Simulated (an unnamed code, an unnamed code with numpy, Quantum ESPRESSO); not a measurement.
# Quantum ESPRESSO and the unnamed code on the carriers of KCuCl2 (invented, CuAu-ordered zincblende type), part 4 of 4

How far can the band-edge numbers of KCuCl2 (invented, CuAu-ordered zincblende type) be trusted? Compute them twice, with different programs.

Quantum ESPRESSO 7.5 and the unnamed code; DFT PBEsol, scalar-relativistic, plane waves, GBRV ultrasoft pseudopotentials (the session's first sound run).

So far. Step 6 (Deformation potentials, Quantum ESPRESSO): One per cent more volume, by uniform scaling, moves the gap of 1.31 eV by -18 meV. Step 7 (Bands over the whole zone, the unnamed code): The path shows an indirect gap of 1.31 eV (valence top between M and Γ, conduction bottom at Γ). The least direct gap is 1.36 eV.

### 8. Effective masses, the unnamed code

Level of this step: DFT PBEsol, scalar-relativistic, plane waves, PAW; PAW set soft_1 (unnamed code).

input.yaml

```yaml
crystal:
  lattice:
    - [4.175127744, 0.0, 0.0]
    - [0.0, 4.175127744, 0.0]
    - [0.0, 0.0, 6.209476945]
  atoms:
    - { symbol: K, position: [0.0, 0.0, 0.0] }
    - { symbol: Cu, position: [0.5, 0.5, 0.5] }
    - { symbol: Cl, position: [0.0, 0.5, 0.3320197108] }
    - { symbol: Cl, position: [0.5, 0.0, 0.6679802892] }
kpoints:
  mp_grid: { grid: [6, 6, 4] }
hamiltonian:
  xc: pbesol
  pseudopotentials: { kind: paw, paw: { folder: soft_1 }, xc_functional: pbe }
scf:
  occupations: { method: gaussian, width: 0.01 }
  n_extra_bands: 10
output:
  eigenvalues: true
  eigenstates:
    kpoints:
      - [0.0, 0.0, 0.0]
      - [0.005315938, 0.0, 0.0]
      - [0.0, 0.005315938, 0.0]
      - [0.0, 0.0, 0.007906152]
      - [0.003758936, 0.003758936, 0.0]
      - [0.003758936, -0.003758936, 0.0]
      - [0.003758936, 0.0, 0.005590493]
      - [0.003758936, 0.0, -0.005590493]
      [... 151 more points cut here ...]
checkpoint:
  read: start.run
  write: ck
  compress: false
  write_wavefunctions: false
  write_every: 100000
```

Launch:

```console
> dft run input.yaml --threads 4 --pin off --max-ram 9216MiB --backend cpu --events-out ev --progress --plain --runs-dir out
```

Numbers of over 12 decimals in the logs are rounded to 6 here.

The program printed:

```text
[...]
Crystal: 4 atoms, lattice volume = 108.242 Å³
Basis set: ecut = 420 eV, 2109 PW (Γ)
Bands: 31, of which v1, the nominal top of the filled ones, is band 21 counted from 1 (20 counted from 0)
Symmetry: 8 space group operations
[...]
k-points: 30 of 144 (time reversal used)
[...]
--- Band table (eV; the first three rows and the last of 30) ---
  k-point 0: bands = [... 17 lower, 3.4303, 4.1789, 4.1789, 4.2824, 5.6444, 7.5810, 9.3433, 9.5918, ... 6 higher]
  k-point 1: bands = [... 17 lower, 3.4166, 4.1908, 4.1908, 4.2171, 6.1328, 7.7149, 9.1383, 9.6264, ... 6 higher]
  k-point 2: bands = [... 17 lower, 3.4046, 4.1738, 4.2029, 4.2029, 7.0418, 7.2807, 9.0484, 9.8878, ... 6 higher]
  k-point 29: bands = [... 17 lower, 3.1885, 3.1885, 3.7211, 3.8531, 8.7815, 8.8717, 8.8717, 10.6088, ... 6 higher]
[key lines of the parts left out:]
SCF converged after 3 iterations
Free energy (F): -10230.644729 eV
Fermi energy:    4.980910 eV
```

It took 11 s on 4 threads of Arm Neoverse V2, shared host; peak memory 0.53 GiB; 43 s of CPU time.

This step gave:

```yaml
gap: 1.302 eV
least_direct_gap_at_the_extrema: 1.362 eV
```

Principal masses from central differences at 0.008 and 0.03 1/Å; none where several bands meet, where no mass tensor could be fitted or where the gap at the point is too small for a parabola. Band extrema:

```tsv
band	point	k1	k2	k3	valleys in the zone	degeneracy	E - E_VBM (eV)	direct gap there (eV)	m1 (m_e)	m2 (m_e)	m3 (m_e)	DOS mass of one valley (m_e)	conductivity mass (m_e)	non-parabolicity (1/eV)
conduction	Γ	0	0	0	1	1	1.302	1.362	0.39	0.39	0.438	0.405	0.405	-
valence	Γ-M 0.21	0.1031	0.1031	0	4	1	0	1.723	2.01	2.98	12.2	4.18	3.28	-
valence	(0.13,0.13,-0.5)	0.1267	0.1267	-0.5	4	1	-0.0075	3.088	1.61	5.15	55.3	7.72	3.61	-
```

Cartesian directions of the cell. Directional masses, by row:

```tsv
band	point	branch from the edge	offset from the edge (eV)	m along 100 (m_e)	m along 010 (m_e)	m along 001 (m_e)	m along 110 (m_e)	m along 101 (m_e)	m along 011 (m_e)	m along 111 (m_e)
conduction	Γ	1	0	0.39	0.39	0.438	0.39	0.413	0.413	0.405
valence	Γ-M 0.21	1	0	2.41	2.41	12.5	2.01	4.01	4.01	2.77
valence	(0.13,0.13,-0.5)	1	0	2.46	2.46	55.6	1.61	4.7	4.7	2.39
```

The refined gap is 1.302 eV, 25 meV under the value on the ground-state mesh, which misses an extremum.

### 9. Transport from the interpolated bands, the unnamed code

This step: DFT PBEsol, scalar-relativistic, plane waves, PAW; PAW set soft_1 (unnamed code with numpy post-processing).

Numbers from this step:

```
hole density-of-states mass at 300 K : 17 m_e, all valleys
gap used                             : 1.302 eV
```

Mean of the diagonal. The Seebeck coefficient by n-type doping:

```tsv
n-type doping (cm^-3)	300 K (μV/K)	600 K (μV/K)	900 K (μV/K)
1.0e17	-576	-669	-646
1.0e18	-378	-471	-524
3.0e18	-286	-377	-431
1.0e19	-191	-276	-329
3.0e19	-116	-190	-239
1.0e20	-58.9	-110	-150
3.0e20	-30.2	-59.2	-86.3
1.0e21	-14.2	-28.8	-43.3
```

Mean of the diagonal. Seebeck coefficient against p-type doping:

```tsv
p-type doping (cm^-3)	300 K (μV/K)	600 K (μV/K)	900 K (μV/K)
1.0e17	990	1013	-557
1.0e18	791	847	236
3.0e18	697	752	529
1.0e19	593	649	648
3.0e19	498	554	586
1.0e20	395	450	486
3.0e20	300	356	392
1.0e21	196	252	288
```

Settings: bands on 14×14×10 points, 1390 star functions (5 a point), sums on 81×81×55; no shift of the gap.

The thermal density-of-states mass of electrons, 0.41 mₑ, agrees with 0.41 mₑ from the curvature and the valley count.

### 10. Deformation potentials, the unnamed code

Numbers from this step:

```
modulus for uniform scaling (Voigt)     : 29.6 GPa
conduction volume potential             : -3.512 eV, from the deepest semicore band
valence volume potential                : -1.677 eV, from the deepest semicore band
longitudinal constants                  : 42.5, 42.5, 37.6 GPa, along x, y and z of the run's Cartesian frame, ions relaxed
effective acoustic potentials           : 3.77, 1.92 eV, electrons and holes, as the scattering model takes them: the volume part, with a shear part where a uniaxial potential or b and d were obtained; below cubic symmetry the r.m.s. over the strain directions that were run, each counted once
volume deformation potential of the gap : -1.835 eV, dE_gap/dlnV
pressure coefficient of the gap         : 61.6 meV/GPa
```

Central differences at +-0.005; hydro per unit volume strain; mean over a degenerate set; potential at the nuclei: smooth potential under a Gaussian of 0.2 Å, mean over atoms; neither reference gives absolute potentials. Deformation, by row:

```tsv
strain	band	point	kx (Å⁻¹)	ky (Å⁻¹)	kz (Å⁻¹)	dE/d(strain), from the electrostatic potential at the nuclei (eV)	the same from the deepest semicore band (eV)	lowest branch less the mean (eV)	highest branch less the mean (eV)
hydro	conduction	Γ	0	0	0	-2.107	-3.512	-	-
hydro	valence	Γ-M 0.21	-0.155	-0.155	0	-0.273	-1.677	-	-
xx	conduction	Γ	0	0	0	-2.331	-3.081	-	-
xx	valence	Γ-M 0.21	-0.155	-0.155	0	-0.567	-1.317	-	-
zz	conduction	Γ	0	0	0	-1.653	-4.349	-	-
zz	valence	Γ-M 0.21	-0.155	-0.155	0	0.317	-2.378	-	-
```

One per cent more volume, by uniform scaling, moves the gap of 1.30 eV by -18 meV.

### 11. Zone-centre phonons and dielectric response, the unnamed code

The response to fields and displacements at Γ gives ε∞, the Born charges and the optical modes.

This step: DFT PBEsol, scalar-relativistic, plane waves, PAW; PAW set soft_1 (unnamed code).

input.yaml, the sections that differ from step 8:

```yaml
scf:
  occupations: { method: fixed }
output:
  eigenvalues: true
phonons:
  method: dfpt
  dielectric: true
  rigid_motions: translations
# crystal, kpoints, hamiltonian: as in step 8
# checkpoint: removed
```

The program printed:

```text
[...]
Crystal: 4 atoms, lattice volume = 108.242 Å³
Basis set: ecut = 420 eV, 2109 PW (Γ), exchange–correlation on 60×60×90 points (8 copies of the dense FFT grid, shifted against one another)
Bands: 26, of which v1, the nominal top of the filled ones, is band 21 counted from 1 (20 counted from 0)
Symmetry: 8 space group operations
k-points: 76 of 144 (irreducible under 1 space group operation, time reversal used)
[...]
SCF iter   1: F=—  HF=-10232.449578 eV  |F-HF|=—  |Δ(HF+E_count)|=         —  Δρ=6.62e-2  dr2=5.50e0  ethr=3.10e-3  ⟨swp⟩=4.9  Hψ=7784  notcnv=0  defer=212
[...]
SCF iter  14: F=-10230.644690 eV  HF=-10230.644690 eV  |F-HF|=0.00e0  |Δ(HF+E_count)|=  5.82e-11  Δρ=1.76e-7  dr2=2.77e-11  ethr=1.00e-12  ⟨swp⟩=15.0  Hψ=14238  notcnv=0
SCF 1 converged in 14 iterations: F = -10230.644690 eV  dr2 = 2.77e-11
[...]
DFPT response loops at Γ: preconditioner auto → none (the input reference at scf.mixing.eps_inf says where Resta's filter doesn't serve); β = 0.50; Broyden in place of MSR1
── the response to a field inside a basis, on 8×8×6 k-points: an SCF that follows is theirs, and a resumed run solves both again ──
Bands: 22, of which v1, the nominal top of the filled ones, is band 21 counted from 1 (20 counted from 0)
k-points: 30 of 384 (time reversal used)
[...]
Eigensolver: Dense (30 Hₖ)
SCF iter   1: F=—  HF=-10230.639021 eV  |F-HF|=—  |Δ(HF+E_count)|=         —  Δρ=2.21e-4  dr2=1.52e-5  ethr=1.00e-1
[...]
SCF iter   5: F=-10230.639022 eV  HF=-10230.639022 eV  |F-HF|=1.34e-8  |Δ(HF+E_count)|=   1.04e-6  Δρ=6.61e-6  dr2=2.17e-8  ethr=3.83e-10
SCF 1 converged in 5 iterations: F = -10230.639022 eV  dr2 = 2.17e-8
[...]
SCF converged after 14 iterations
Free energy (F): -10230.644690 eV
[...]
Internal energy: -10230.644690 eV  (E = F + TS)
E sigma→0 (E₀):  -10230.644690 eV
Fermi energy:    4.317258 eV
[...]
--- Band table (eV; the first three rows and the last of 76) ---
  k-point 0: bands = [... 17 lower, 3.4303, 4.1788, 4.1788, 4.2824, 5.6443, 7.5808, 9.3433, 9.5918, ... 1 higher]
  k-point 1: bands = [... 17 lower, 3.4165, 4.1908, 4.1908, 4.2171, 6.1327, 7.7147, 9.1383, 9.6264, ... 1 higher]
  k-point 2: bands = [... 17 lower, 3.4045, 4.1738, 4.2029, 4.2029, 7.0417, 7.2805, 9.0484, 9.8876, ... 1 higher]
  k-point 75: bands = [... 17 lower, 3.1884, 3.1884, 3.7211, 3.8531, 8.7814, 8.8714, 8.8714, 10.6088, ... 1 higher]
--- Phonons (Γ-DFPT): 7 representative perturbations + reference, on 76 of 144 k-points (Σ response iterations 22) ---
  k mesh reduced under 1 symmetry operation, with k and −k counted as one. Each operation leaves every solved perturbation unchanged. A smaller set is not considered because the run solves the response to a homogeneous field
  ASR residual: 2.590e-4 → 0.000e0 eV/Å²; symmetrization residual: 9.801e-6 eV/Å²
  ASR residual per site (eV/Å²): 3.24e-5 2.59e-4 1.73e-5 1.73e-5
  Γ frequencies (cm⁻¹): 0.00 0.00 0.00 50.42 50.42 102.83 158.14 158.14 185.38 200.50 209.15 209.15
  ε∞ (high-frequency dielectric tensor):
        3.467263     0.000000     0.000000
        0.000000     3.467263     0.000000
        0.000000     0.000000     2.820367
  ε⁰ (static dielectric tensor: ions relaxed, cell fixed):
        5.430898     0.000000    -0.000000
        0.000000     5.430898    -0.000000
       -0.000000    -0.000000     4.338842
  ε⁰ − ε∞ (ionic part):
        1.963635     0.000000    -0.000000
        0.000000     1.963635    -0.000000
       -0.000000    -0.000000     1.518475
  softest optical mode at Γ: 50.42 cm⁻¹; the repairs (sum rule, projections) moved no ω² at Γ by more than (1.42 cm⁻¹)²
  Born effective charges Z* (e; rows j = field, columns β = displacement):
    site 0:
         0.99912    0.00000    0.00000
         0.00000    0.99912    0.00000
         0.00000    0.00000    1.49513
    site 1:
         1.17705    0.00000    0.00000
         0.00000    1.17705    0.00000
        -0.00000    0.00000    0.41969
    site 2:
        -1.35048    0.00000   -0.00000
         0.00000   -0.82569    0.00000
        -0.00000    0.00000   -0.95741
    site 3:
        -0.82569    0.00000    0.00000
         0.00000   -1.35048    0.00000
         0.00000    0.00000   -0.95741
  Z* charge neutrality: 1.385e-3 e pre-enforcement
  solved inside a basis spanned on kpoints, on 8×8×6 k-points, its susceptibility summed on 10×10×6: ε∞ is read to err by 1.0e-2, Z* by 2.0e-2 e (field_mesh: kpoints solves on kpoints); Z* is corrected for what the basis lacks
  optical modes at Γ without the LO–TO term, one row a degenerate level:
      ω (cm⁻¹)  modes    IR ((D/Å)²/amu)
         50.42      2             0.0052
        102.83      1             0.0321
        158.14      2             4.2569
        185.38      1             2.5440
        200.50      1             0.0000
        209.15      2             1.1832
  optical modes at Γ + LO–TO along q̂ = [1.0000, 0.0000, 0.0000]:
      ω (cm⁻¹)  modes    IR ((D/Å)²/amu)
         50.42      1             0.0026
         50.51      1             0.0010
        102.83      1             0.0321
        158.14      1             2.1284
        184.40      1             0.9515
        185.38      1             2.5440
        200.50      1             0.0000
        209.15      1             0.5916
        224.08      1             1.7702
  optical modes at Γ + LO–TO along q̂ = [0.0000, 1.0000, 0.0000]:
      ω (cm⁻¹)  modes    IR ((D/Å)²/amu)
         50.42      1             0.0026
         50.51      1             0.0010
        102.83      1             0.0321
        158.14      1             2.1284
        184.40      1             0.9515
        185.38      1             2.5440
        200.50      1             0.0000
        209.15      1             0.5916
        224.08      1             1.7702
  optical modes at Γ + LO–TO along q̂ = [0.0000, 0.0000, 1.0000]:
      ω (cm⁻¹)  modes    IR ((D/Å)²/amu)
         50.42      2             0.0052
        103.45      1             0.0104
        158.14      2             4.2569
        200.50      1             0.0000
        209.15      2             1.1832
        228.55      1             2.5657
```

Elapsed: 65 s, on 4 threads; peak memory 1.1 GiB.

Numbers from this step:

* VBM k: 0.1667, -0.1667, -0.5
* CBM k: 0, 0, 0
* point group: -42m

ε∞:

```
3.47 0.00 0.00
0.00 3.47 0.00
0.00 0.00 2.82
```

ε₀ (ions relaxed, fixed cell):

```
5.43 0.00 0.00
0.00 5.43 0.00
0.00 0.00 4.34
```

Born charge (rows field, columns displacement) (e), principal values of the symmetric part by kind of site:

```tsv
atom	atoms with these values	low	middle	high	mean
K1	1	1.00	1.00	1.50	1.16
Cu2	1	0.42	1.18	1.18	0.92
Cl3	2	-1.35	-0.96	-0.83	-1.04
```

In full for K1:

```
1.00 0.00 0.00
0.00 1.00 0.00
0.00 0.00 1.50
```

The ions raise the dielectric constant from 3.25 to 5.07, as means over the axes. At Γ itself the modes leave out the LO-TO term; with it the longitudinal polar modes lie above their transverse partners.

### 12. What came out

| Property | Result |
| --- | --- |
| gap | 1.31 (Quantum ESPRESSO), 1.30 (unnamed code) eV |
| electron conductivity mass | 0.405 (Quantum ESPRESSO), 0.405 (unnamed code) mₑ |
| Seebeck, n-type 1e19 cm⁻³, 300 K | -191 (Quantum ESPRESSO), -191 (unnamed code) µV/K |
| Seebeck, p-type 1e19 cm⁻³, 300 K | 594 (Quantum ESPRESSO), 593 (unnamed code) µV/K |
| volume deformation potential of the gap | -1.81 (Quantum ESPRESSO), -1.83 (unnamed code) eV |
| pressure coefficient of the gap | 59.9 (Quantum ESPRESSO), 61.6 (unnamed code) meV/GPa |
| bulk modulus | 28.9 (Quantum ESPRESSO), 28.9 (unnamed code) GPa |

In words: The gaps differ by 6 meV. Among the quantities of the table that exceed 0.2 in their units, and the masses, the largest relative difference is in the pressure coefficient of the gap (2.8 %), and the median over these 7 is 0.2 %. The programs use different potentials, which explains part of the differences. Potentials of a single edge depend on each program's reference level, so only differences of edges are ranked here. The runs shown took, of CPU time, 5.8 min in the unnamed code, on shared hosts. The structure was relaxed in Quantum ESPRESSO beforehand. The strained runs behind the potentials are not shown. Semilocal functionals usually give gaps that are too small, and light masses that are too light along with them. The structure was built on a prototype and is not known to exist; its stability against other structures was not tested. A valley off the symmetry points is so flat that its masses mean little at room temperature. The PAW files were made for PBE, whichever functional acts on the valence electrons.

[Launcher and loader lines and one remark on files are left out of these logs.]

[Logs are printed without paths, hosts, clocks, repeated set-up lines and the standing remarks that a program may print on its own settings, such as how far it seeks lower states.]

[Hosts, paths, dates, database ids (printed as entryN), source tags and the programs' standing remarks are cut or masked in the printed files.]
